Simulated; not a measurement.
# blue phosphorene on HfC(111): work function and capacitance

How does blue phosphorene on HfC(111) act as a gate dielectric or work-function layer?

Calculated with an electronic-structure code; plane-wave DFT, PBEsol-D3(BJ), built-in PAW.

## 1. Set-up

The cell holds 7 atoms: 4 Hf and 3 C. Its edges and angles: a = 3.280 Å, b = 3.280 Å, c = 26.039 Å, α = 90.0°, β = 90.0°, γ = 120.0°. Vacuum lies along c.

As a file:

```cif
data_structure
_symmetry_space_group_name_H-M 'P 1'
_symmetry_Int_Tables_number 1
_cell_length_a 3.2800
_cell_length_b 3.2800
_cell_length_c 26.0386
_cell_angle_alpha 90.000
_cell_angle_beta 90.000
_cell_angle_gamma 120.000
_cell_volume 242.60
loop_
_atom_site_label
_atom_site_type_symbol
_atom_site_fract_x
_atom_site_fract_y
_atom_site_fract_z
_atom_site_occupancy
Hf1 Hf 0.66667 0.33333 0.34564 1
C2 C 0.00000 0.00000 0.39709 1
Hf3 Hf 0.33333 0.66667 0.44855 1
C4 C 0.66667 0.33333 0.50000 1
Hf5 Hf 0.00000 0.00000 0.55145 1
C6 C 0.33333 0.66667 0.60291 1
Hf7 Hf 0.66667 0.33333 0.65436 1
```

## 2. The bare metal

The metal alone, strained to the film's lattice, gives the work function from which the change is counted. The dipole correction removes the false field that a one-sided slab makes across the periodic vacuum, so each face gets a flat vacuum level of its own.

Contents of input.yaml:

```yaml
crystal:
  lattice:
    - [3.28, 0.0, 0.0]
    - [-1.64, 2.8405633244, 0.0]
    - [0.0, 0.0, 26.0386277622]
  atoms:
    - { symbol: Hf, position: [0.66666667, 0.33333333, 0.3456403341] }
    - { symbol: C, position: [0.0, 0.0, 0.3970935561] }
    - { symbol: Hf, position: [0.33333333, 0.66666667, 0.448546778] }
    - { symbol: C, position: [0.66666667, 0.33333333, 0.5] }
    - { symbol: Hf, position: [0.0, 0.0, 0.551453222] }
    - { symbol: C, position: [0.33333333, 0.66666667, 0.6029064439] }
    - { symbol: Hf, position: [0.66666667, 0.33333333, 0.6543596659] }
kpoints:
  mp_grid: { grid: [12, 12, 1] }
hamiltonian:
  xc: pbesol
  dispersion: d3bj
scf:
  occupations: { method: fermi_dirac, width: 0.1 }
  convergence: { dr2_threshold: 1.0e-09 }
efield:
  axis: 3
  dipole_correction: true
  ramp_position: 0.97
  ramp_width: 0.06
relax:
  f_tol: 0.01
  max_steps: 90
  constraints: [{ sites: [0, 1, 2] }]
output:
  write_potential: true
  write_density: true
  volumetric_format: npy
```

The run is started by

```
$ dft run input.yaml --threads 4 --pin off --max-ram 6144MiB --backend cpu --events-out ev --progress --plain --runs-dir out
```

Numbers of over 12 decimals in the logs are rounded to 6 here.

Log:

```text
Engine: dft, aarch64-unknown-linux-gnu
Pseudopotentials: kind: paw
Pseudopotential: Hf, paw, valence charge 26, recommended cutoff 420 eV (normal), Hf.paw
Pseudopotential: C, paw, valence charge 4, recommended cutoff 420 eV (normal), C.paw
Functional definition: PBEsol
  exchange = pbesol_x
  correlation = pbesol_c
Crystal: 7 atoms, lattice volume = 242.603 Å³
Basis set: ecut = 420 eV, 4851 PW (Γ), exchange–correlation on 48×48×360 points (8 copies of the dense FFT grid, shifted against one another)
Bands: 70, of which v1, the nominal top of the filled ones, is band 58 counted from 1 (57 counted from 0)
Symmetry: 6 space group operations
k-points: 19 of 144 (time reversal used)
Non-local potential: Hf, projectors of the file, l = 0: 3, l = 1: 2, l = 2: 2, l = 3: 3
Non-local potential: C, projectors of the file, l = 0: 2, l = 1: 2, l = 2: 1
PAW form: soft (Blöchl's): semilocal exchange-correlation on the pseudo side does not see the compensation charge
PAW frozen core: Hf, regenerated for the run's functional, and the local potential with it (the file was generated under x = pbe(κ = 0.804, μ = 0.219515), c = pbe(β = 0.066725))
PAW frozen core: C, regenerated for the run's functional, and the local potential with it (the file was generated under x = pbe(κ = 0.804, μ = 0.219515), c = pbe(β = 0.066725))
PAW one-centre angular grid: Hf, 590 points (default); XC on 64 Gauss nodes
PAW one-centre angular grid: C, 110 points (default); XC on 64 Gauss nodes
Initial density: superposition of atomic densities (neutral atoms: chi_scale 0, normalization atom), corrected by the library's trained network
Initial wavefunctions: pseudopotential atomic-orbital guess
Functional: x = pbesol(κ = 0.804, μ = 0.123457), c = pbesol(β = 0.046)
SCF iter   1: F=—  HF=-63137.821345 eV  |F-HF|=—  |Δ(HF+E_count)|=         —  Δρ=6.60e-3  dr2=1.57e0  ethr=1.77e-3  p=0.000 e·Å  D=4.96e-15 V/Å  ΔV_dip=-0.00 eV  dr2_dipole=6.12e-6  V_vac-E_F(+/−)=4.83/4.83 eV  ⟨swp⟩=6.8  Hψ=4820  notcnv=0  defer=10
efield: sawtooth ramp at fractional position 0.9700 (set: `efield.ramp_position`, or a place that a band, a saddle search or an elastic batch's reference lends), width 0.0600; the density the first Hamiltonian is built on has a dipole p = 0.000 e·Å; the dipole correction subtracts the counter field D = 4.96e-15 V/Å, which shifts the + side's vacuum level by -0.00 eV against the − side's; the planar-averaged density in the ramp window peaks in size at 4.1e-5 e/Å³
preconditioner: auto → LDOS  [metal: Δε(μ)=0.009 eV  Ē_g=17.081 eV  σ=0.100 eV  W_gap=0.02  n_scr=60 (ndim 8)  ℏωp=24.8 eV  f_vac=0.542  D(μ)=4.91/eV (n_scr^D=14)  β→1.0]
SCF iter   2: F=—  HF=-63137.715366 eV  |F-HF|=—  |Δ(HF+E_count)|=   1.06e-1  Δρ=4.55e-3  dr2=6.96e-2  ethr=1.35e-3  p=-0.000 e·Å  D=-2.25e-5 V/Å  ΔV_dip=0.00 eV  dr2_dipole=1.26e-5  V_vac-E_F(+/−)=4.66/4.66 eV  ⟨swp⟩=2.7  Hψ=1879  notcnv=0  defer=39
SCF iter   3: F=—  HF=-63137.704755 eV  |F-HF|=—  |Δ(HF+E_count)|=   1.06e-2  Δρ=2.28e-3  dr2=1.88e-2  ethr=6.00e-5  p=-0.000 e·Å  D=-7.76e-6 V/Å  ΔV_dip=0.00 eV  dr2_dipole=2.98e-7  V_vac-E_F(+/−)=4.67/4.67 eV  ⟨swp⟩=2.7  Hψ=2678  notcnv=0  defer=39
SCF iter   4: F=—  HF=-63137.700701 eV  |F-HF|=—  |Δ(HF+E_count)|=   4.05e-3  Δρ=4.68e-4  dr2=1.11e-3  ethr=1.62e-5  p=-0.000 e·Å  D=-2.54e-6 V/Å  ΔV_dip=0.00 eV  dr2_dipole=5.37e-8  V_vac-E_F(+/−)=4.64/4.64 eV  ⟨swp⟩=2.1  Hψ=1737  notcnv=0  defer=39
SCF iter   5: F=—  HF=-63137.700824 eV  |F-HF|=—  |Δ(HF+E_count)|=   1.23e-4  Δρ=2.33e-4  dr2=1.72e-4  ethr=9.56e-7  p=0.000 e·Å  D=1.25e-6 V/Å  ΔV_dip=-0.00 eV  dr2_dipole=6.77e-10  V_vac-E_F(+/−)=4.62/4.62 eV  ⟨swp⟩=2.1  Hψ=2327  notcnv=0  defer=39
SCF iter   6: F=—  HF=-63137.700764 eV  |F-HF|=—  |Δ(HF+E_count)|=   6.00e-5  Δρ=6.82e-5  dr2=1.33e-5  ethr=1.48e-7  p=0.000 e·Å  D=1.58e-6 V/Å  ΔV_dip=-0.00 eV  dr2_dipole=2.75e-9  V_vac-E_F(+/−)=4.61/4.61 eV  ⟨swp⟩=2.6  Hψ=2687  notcnv=0  defer=39
SCF iter   7: F=—  HF=-63137.700789 eV  |F-HF|=—  |Δ(HF+E_count)|=   2.47e-5  Δρ=3.43e-5  dr2=3.00e-6  ethr=1.15e-8  p=0.000 e·Å  D=7.73e-7 V/Å  ΔV_dip=-0.00 eV  dr2_dipole=1.79e-10  V_vac-E_F(+/−)=4.61/4.61 eV  ⟨swp⟩=2.9  Hψ=2979  notcnv=0  defer=39
SCF iter   8: F=—  HF=-63137.700644 eV  |F-HF|=—  |Δ(HF+E_count)|=   1.44e-4  Δρ=1.23e-5  dr2=4.69e-7  ethr=2.59e-9  p=0.000 e·Å  D=5.09e-7 V/Å  ΔV_dip=-0.00 eV  dr2_dipole=1.11e-10  V_vac-E_F(+/−)=4.61/4.61 eV  ⟨swp⟩=2.2  Hψ=2447  notcnv=0  defer=39
SCF iter   9: F=—  HF=-63137.700645 eV  |F-HF|=—  |Δ(HF+E_count)|=   6.62e-7  Δρ=4.24e-6  dr2=5.71e-8  ethr=4.05e-10  p=0.000 e·Å  D=1.42e-7 V/Å  ΔV_dip=-0.00 eV  dr2_dipole=1.71e-12  V_vac-E_F(+/−)=4.61/4.61 eV  ⟨swp⟩=3.1  Hψ=2650  notcnv=0  defer=39
SCF iter  10: F=—  HF=-63137.700645 eV  |F-HF|=—  |Δ(HF+E_count)|=   7.76e-8  Δρ=1.50e-6  dr2=7.62e-9  ethr=4.92e-11  p=0.000 e·Å  D=2.55e-8 V/Å  ΔV_dip=-0.00 eV  dr2_dipole=5.79e-13  V_vac-E_F(+/−)=4.61/4.61 eV  ⟨swp⟩=2.4  Hψ=2512  notcnv=0  defer=39
SCF iter  11: F=—  HF=-63137.700645 eV  |F-HF|=—  |Δ(HF+E_count)|=   1.14e-9  Δρ=7.74e-7  dr2=2.30e-9  ethr=6.57e-12  p=0.000 e·Å  D=1.34e-8 V/Å  ΔV_dip=-0.00 eV  dr2_dipole=2.32e-12  V_vac-E_F(+/−)=4.61/4.61 eV  ⟨swp⟩=3.3  Hψ=2927  notcnv=0  defer=39
SCF iter  12: F=-63137.700645 eV  HF=-63137.700645 eV  |F-HF|=6.26e-10  |Δ(HF+E_count)|=   4.48e-9  Δρ=3.95e-7  dr2=6.09e-10  ethr=1.00e-12  p=0.000 e·Å  D=1.16e-8 V/Å  ΔV_dip=-0.00 eV  dr2_dipole=5.56e-14  V_vac-E_F(+/−)=4.61/4.61 eV  ⟨swp⟩=12.9  Hψ=12368  notcnv=0
SCF 1 converged in 12 iterations: F = -63137.700645 eV  dr2 = 6.09e-10
  greatest PAW one-centre occupation: 0.998 electrons in one spin orbital (limit 2), on the Hf atom at site 0 (counted from 0), in its partial waves of l = 3
relax step   1: F+E_penalty+E_count = -63137.70064512 eV  Δ(F+E_penalty+E_count) = +0.000e0 eV  max|allowed force component| = 1.961e0 eV/Å  Δτ_max = 0.0000 Å  (12 SCF iters, accepted)
Initial density: handed on by an earlier stage of this run
Initial wavefunctions: those handed on with the density
iter 1 solved again at ethr=1.94e-4 eV; its pass at ethr=3.10e-3 eV (dr2=2.25e-1 eV) is discarded
SCF iter   1: F=—  HF=-63137.991582 eV  |F-HF|=—  |Δ(HF+E_count)|=         —  Δρ=8.07e-3  dr2=2.23e-1  ethr=1.94e-4  p=0.000 e·Å  D=1.15e-8 V/Å  ΔV_dip=-0.00 eV  dr2_dipole=2.70e-2  V_vac-E_F(+/−)=4.61/4.61 eV  ⟨swp⟩=1.8  Hψ=4657  notcnv=0  defer=39
[...]
SCF iter  13: F=-63137.975755 eV  HF=-63137.975755 eV  |F-HF|=8.29e-10  |Δ(HF+E_count)|=   3.78e-9  Δρ=3.35e-7  dr2=3.80e-10  ethr=1.00e-12  p=-0.005 e·Å  D=-3.99e-3 V/Å  ΔV_dip=0.10 eV  dr2_dipole=5.34e-12  V_vac-E_F(+/−)=4.71/4.61 eV  ⟨swp⟩=7.7  Hψ=10063  notcnv=0
SCF 3 converged in 13 iterations: F = -63137.975755 eV  dr2 = 3.80e-10
relax step   3: F+E_penalty+E_count = -63137.97575505 eV  Δ(F+E_penalty+E_count) = -1.207e-2 eV  max|allowed force component| = 7.869e-1 eV/Å  Δτ_max = 0.1478 Å  (13 SCF iters, accepted)
[...]
relax step   4: F+E_penalty+E_count = -63138.00312070 eV  Δ(F+E_penalty+E_count) = -2.737e-2 eV  max|allowed force component| = 4.132e-2 eV/Å  Δτ_max = 0.0639 Å  (12 SCF iters, accepted)
[...]
relax step   5: F+E_penalty+E_count = -63138.00308100 eV  Δ(F+E_penalty+E_count) = +3.970e-5 eV  max|allowed force component| = 5.502e-2 eV/Å  Δτ_max = 0.0140 Å  (10 SCF iters, rejected (line search))
SCF iter   1: F=—  HF=-63138.003580 eV  |F-HF|=—  |Δ(HF+E_count)|=         —  Δρ=4.26e-4  dr2=4.80e-3  ethr=4.02e-5  p=-0.006 e·Å  D=-4.38e-3 V/Å  ΔV_dip=0.11 eV  dr2_dipole=2.11e-3  V_vac-E_F(+/−)=4.71/4.60 eV  ⟨swp⟩=2.0  Hψ=1913  notcnv=0  defer=37
efield: sawtooth ramp at fractional position 0.9700 (set: `efield.ramp_position`, or a place that a band, a saddle search or an elastic batch's reference lends), width 0.0600; the density the first Hamiltonian is built on has a dipole p = -0.006 e·Å; the dipole correction subtracts the counter field D = -4.38e-3 V/Å, which shifts the + side's vacuum level by +0.11 eV against the − side's; the planar-averaged density in the ramp window peaks in size at 1.7e-7 e/Å³
preconditioner: auto → LDOS  [metal: Δε(μ)=0.039 eV  Ē_g=17.051 eV  σ=0.100 eV  W_gap=0.10  n_scr=60 (ndim 8)  ℏωp=24.8 eV  f_vac=0.554  D(μ)=4.77/eV (n_scr^D=14)  β→1.0]
SCF iter   2: F=—  HF=-63138.003486 eV  |F-HF|=—  |Δ(HF+E_count)|=   9.38e-5  Δρ=2.35e-4  dr2=2.14e-4  ethr=4.14e-6  p=-0.006 e·Å  D=-4.21e-3 V/Å  ΔV_dip=0.11 eV  dr2_dipole=1.06e-7  V_vac-E_F(+/−)=4.71/4.60 eV  ⟨swp⟩=1.9  Hψ=1601  notcnv=0  defer=36
SCF iter   3: F=—  HF=-63138.003458 eV  |F-HF|=—  |Δ(HF+E_count)|=   2.79e-5  Δρ=1.40e-4  dr2=7.72e-5  ethr=1.85e-7  p=-0.006 e·Å  D=-4.27e-3 V/Å  ΔV_dip=0.11 eV  dr2_dipole=6.58e-7  V_vac-E_F(+/−)=4.71/4.60 eV  ⟨swp⟩=3.0  Hψ=2452  notcnv=0  defer=36
SCF iter   4: F=—  HF=-63138.003444 eV  |F-HF|=—  |Δ(HF+E_count)|=   1.41e-5  Δρ=2.36e-5  dr2=6.42e-6  ethr=6.66e-8  p=-0.006 e·Å  D=-4.28e-3 V/Å  ΔV_dip=0.11 eV  dr2_dipole=1.62e-6  V_vac-E_F(+/−)=4.71/4.60 eV  ⟨swp⟩=2.0  Hψ=2097  notcnv=0  defer=36
SCF iter   5: F=—  HF=-63138.003288 eV  |F-HF|=—  |Δ(HF+E_count)|=   1.56e-4  Δρ=9.71e-6  dr2=5.60e-7  ethr=5.53e-9  p=-0.006 e·Å  D=-4.30e-3 V/Å  ΔV_dip=0.11 eV  dr2_dipole=6.20e-8  V_vac-E_F(+/−)=4.71/4.60 eV  ⟨swp⟩=2.0  Hψ=2004  notcnv=0  defer=36
SCF iter   6: F=—  HF=-63138.003288 eV  |F-HF|=—  |Δ(HF+E_count)|=   8.30e-8  Δρ=4.07e-6  dr2=9.20e-8  ethr=4.83e-10  p=-0.006 e·Å  D=-4.32e-3 V/Å  ΔV_dip=0.11 eV  dr2_dipole=9.16e-9  V_vac-E_F(+/−)=4.71/4.60 eV  ⟨swp⟩=2.0  Hψ=2199  notcnv=0  defer=36
SCF iter   7: F=—  HF=-63138.003288 eV  |F-HF|=—  |Δ(HF+E_count)|=   4.95e-8  Δρ=2.17e-6  dr2=2.56e-8  ethr=7.93e-11  p=-0.006 e·Å  D=-4.33e-3 V/Å  ΔV_dip=0.11 eV  dr2_dipole=1.98e-9  V_vac-E_F(+/−)=4.71/4.60 eV  ⟨swp⟩=2.3  Hψ=2311  notcnv=0  defer=36
SCF iter   8: F=—  HF=-63138.003288 eV  |F-HF|=—  |Δ(HF+E_count)|=   1.83e-8  Δρ=8.53e-7  dr2=2.22e-9  ethr=2.21e-11  p=-0.006 e·Å  D=-4.34e-3 V/Å  ΔV_dip=0.11 eV  dr2_dipole=2.03e-11  V_vac-E_F(+/−)=4.71/4.60 eV  ⟨swp⟩=2.2  Hψ=2385  notcnv=0  defer=36
SCF iter   9: F=-63138.003288 eV  HF=-63138.003288 eV  |F-HF|=1.75e-9  |Δ(HF+E_count)|=   1.21e-8  Δρ=3.56e-7  dr2=9.22e-10  ethr=1.00e-12  p=-0.006 e·Å  D=-4.34e-3 V/Å  ΔV_dip=0.11 eV  dr2_dipole=1.93e-10  V_vac-E_F(+/−)=4.71/4.60 eV  ⟨swp⟩=12.6  Hψ=11583  notcnv=0
SCF 6 converged in 9 iterations: F = -63138.003288 eV  dr2 = 9.22e-10
relax step   6: F+E_penalty+E_count = -63138.00328789 eV  Δ(F+E_penalty+E_count) = -1.672e-4 eV  max|allowed force component| = 7.768e-4 eV/Å  Δτ_max = 0.0068 Å  (9 SCF iters, accepted)
NSCF: frozen V_eff on 19 k-points
the band table was solved once a step of the walk had ended and its energy, with any forces and stress, was formed, with the checks that follow a solve (6526 applications of the Hamiltonian). They found nothing against the state; the energy, forces and stress were not computed again (output.eigenvalues in the input reference)
WARN: The output density's exchange-correlation potential varies sharply where the density is thin. Do not read a vacuum level from v_tot or v_xc, or from such a field of the output density. On a cell that repeats whose density bears no net charge and no dipole along the vacuum's axis use v_es (v_loc + v_h of the components); under efield.dipole_correction with no amplitude use v_es + v_field, which holds any externa [...]
SCF converged after 9 iterations
Free energy (F): -63138.003288 eV
Harris-Foulkes:  -63138.003288 eV  (|F-HF|=1.75e-9)
Internal energy: -63137.849083 eV  (E = F + TS)
E sigma→0 (E₀):  -63137.926185 eV
Entropy (-TS):   -0.154205 eV (-22.029 meV/atom)
Fermi energy:    5.492549 eV
Dipole field:    D = -0.004323 V/Å  (p = -0.005795 e·Å, saw-weighted, corrected)
Work function:   Φ+ = 4.7110 eV   Φ− = 4.5984 eV
Levels:          The Fermi level and band energies are counted from a zero that moves with the ramp; work functions are not
--- Per-component energies (eV) ---
  E_band       = -1354.181627
  E_kinetic    = 1958.865582
  E_local      = -238234.451260  (includes V_loc(G=0)·N_el)
  E_nonlocal   = -4872.576423
  E_hartree    = 117689.094932
  E_xc         = -1334.485200
  E_vxc        = -1242.803443  (∫ρ·V_xc dr)
  E_paw        = -27514.186714  (= ΣΔE_a)
  E_vpaw       = 5658.633900  (= ΣTr[D̂ρ^β])
  E_aug_tail   = 0.000016  (compensation charges beyond the density's cutoff)
  E_efield     = 0.000013  (sawtooth field / dipole correction)
  E_vefield    = -0.044510  (∫n·V_field dr)
  E_ewald      = 89166.841667
  E_disp       = -2.019363  (pairwise vdW)
  E_core_change = 5.067668  (= ΣΔE_core)
  E_smearing   = -0.154205  (= −TS)
  E_closure    = -0.000000  (closes the sum)
  Σ components = -63138.003288   (vs F -63138.003288, Δ=0.00e0)
--- Forces (eV/Å), atoms counted from 1 ---
  atom   1  Hf    -0.00000000     0.00000000     2.13536449
  atom   2  C      0.00000000    -0.00000000    -1.75143843
  atom   3  Hf    -0.00000000     0.00000000    -0.38613314
  atom   4  C     -0.00000000     0.00000000     0.00010853
  atom   5  Hf     0.00000000    -0.00000000     0.00065378
  atom   6  C     -0.00000000     0.00000000     0.00077679
  atom   7  Hf     0.00000000    -0.00000000     0.00065471
  max |Σ_I F_I| component: 1.33e-5 eV/Å
--- Band table (eV; the first three rows and the last of 19) ---
  k-point 0: bands = [... 54 lower, 4.3919, 4.3919, 4.7594, 5.0692, 6.3757, 6.5181, 6.5181, 7.5171, ... 8 higher]
  k-point 1: bands = [... 54 lower, 3.8989, 4.3112, 4.8589, 5.0954, 6.1089, 6.5346, 6.6680, 7.1102, ... 8 higher]
  k-point 2: bands = [... 54 lower, 3.4885, 4.1215, 4.8201, 5.0808, 5.4465, 6.5353, 6.8401, 7.1160, ... 8 higher]
  k-point 18: bands = [... 54 lower, 2.7462, 2.9971, 5.4107, 5.4863, 5.9457, 6.1944, 7.7988, 8.5328, ... 8 higher]
--- Relaxed structure (6 steps of the walk, 5 accepted, 0 SCFs on fresh bases) ---
  F+E_penalty+E_count = -63138.00328789 eV   max|allowed force component| = 7.768e-4 eV/Å
  atoms:
    - { symbol: Hf, position: [0.666667, 0.333333, 0.3456403341] }
    - { symbol: C, position: [5.211250928537753e-17, 5.2867763131549054e-17, 0.3970935561] }
    - { symbol: Hf, position: [0.333333, 0.666667, 0.448546778] }
    - { symbol: C, position: [0.666667, 0.333333, 0.498535] }
    - { symbol: Hf, position: [5.211250928537691e-17, 5.286776313154908e-17, 0.546391] }
    - { symbol: C, position: [0.333333, 0.666667, 0.602202] }
    - { symbol: Hf, position: [0.666667, 0.333333, 0.644538] }
```

Wall time 54 s (4 threads of Arm Neoverse V2, shared host); peak memory 0.8 GiB.

Step by step:

```csv
step,energy less that of the first step (eV),largest force component (eV/Å)
1,0.0000,1.9609
2,-0.2630,1.0710
3,-0.2751,0.7869
4,-0.3025,0.0413
5,-0.3024,0.0550
6,-0.3026,0.0008
```

Relaxation step 5 was tried and not accepted.

Forces are held to the 6 operations that the run works with; a distortion that breaks them can't arise in this run.

The atoms that moved most (Å):

```csv
atom,dx,dy,dz,length
Hf7,0.000,0.000,-0.256,0.256
Hf5,0.000,0.000,-0.132,0.132
C4,0.000,0.000,-0.038,0.038
C6,0.000,0.000,-0.018,0.018
```

Final coordinates:

```cif
data_structure
_symmetry_space_group_name_H-M 'P 1'
_symmetry_Int_Tables_number 1
_cell_length_a 3.2800
_cell_length_b 3.2800
_cell_length_c 26.0386
_cell_angle_alpha 90.000
_cell_angle_beta 90.000
_cell_angle_gamma 120.000
_cell_volume 242.60
loop_
_atom_site_label
_atom_site_type_symbol
_atom_site_fract_x
_atom_site_fract_y
_atom_site_fract_z
_atom_site_occupancy
Hf1 Hf 0.66667 0.33333 0.34564 1
C2 C 0.00000 0.00000 0.39709 1
Hf3 Hf 0.33333 0.66667 0.44855 1
C4 C 0.66667 0.33333 0.49854 1
Hf5 Hf 0.00000 0.00000 0.54639 1
C6 C 0.33333 0.66667 0.60220 1
Hf7 Hf 0.66667 0.33333 0.64454 1
```

Numbers from this step:

* energy at zero smearing: -63137.9262 eV
* work function, upper face: 4.711 eV
* work function, lower face: 4.598 eV
* dipole along the normal: -0.005795 e·Å
* step between the vacuum levels: 0.1126 eV

Running mean over 2.68 and then 4.44 Å of the planar mean; the ramp of the sawtooth is left out. The electron's electrostatic potential energy less the Fermi level by z:

```csv
z (Å),electron's electrostatic potential energy less the Fermi level (eV)
4,4.55
5,4.20
6,2.74
7,0.187
8,-2.82
9,-5.69
10,-7.85
11,-8.83
12,-9.00
13,-9.07
14,-9.25
15,-9.10
16,-7.89
17,-5.46
18,-2.36
19,0.779
20,3.25
21,4.44
22,4.68
23,4.71
```

The relaxation took 6 steps and lowered the energy by 0.30 eV; the largest force on the free atoms ends at 7.8e-4 eV/Å.

The work function of the upper face is 4.71 eV.

(Continued in part 2 of 4.)

[Logs are printed without paths, hosts, clocks, repeated set-up lines and the standing remarks that a program may print on its own settings, such as how far it seeks lower states.]

[Hosts, paths, dates, database ids (printed as entryN), source tags and the programs' standing remarks are cut or masked in the printed files.]

[Maps of the electrostatic potential energy from the program leave out the sawtooth potential of an applied field or a dipole correction, so their vacuum need not be flat; planar profiles and work functions include it.]
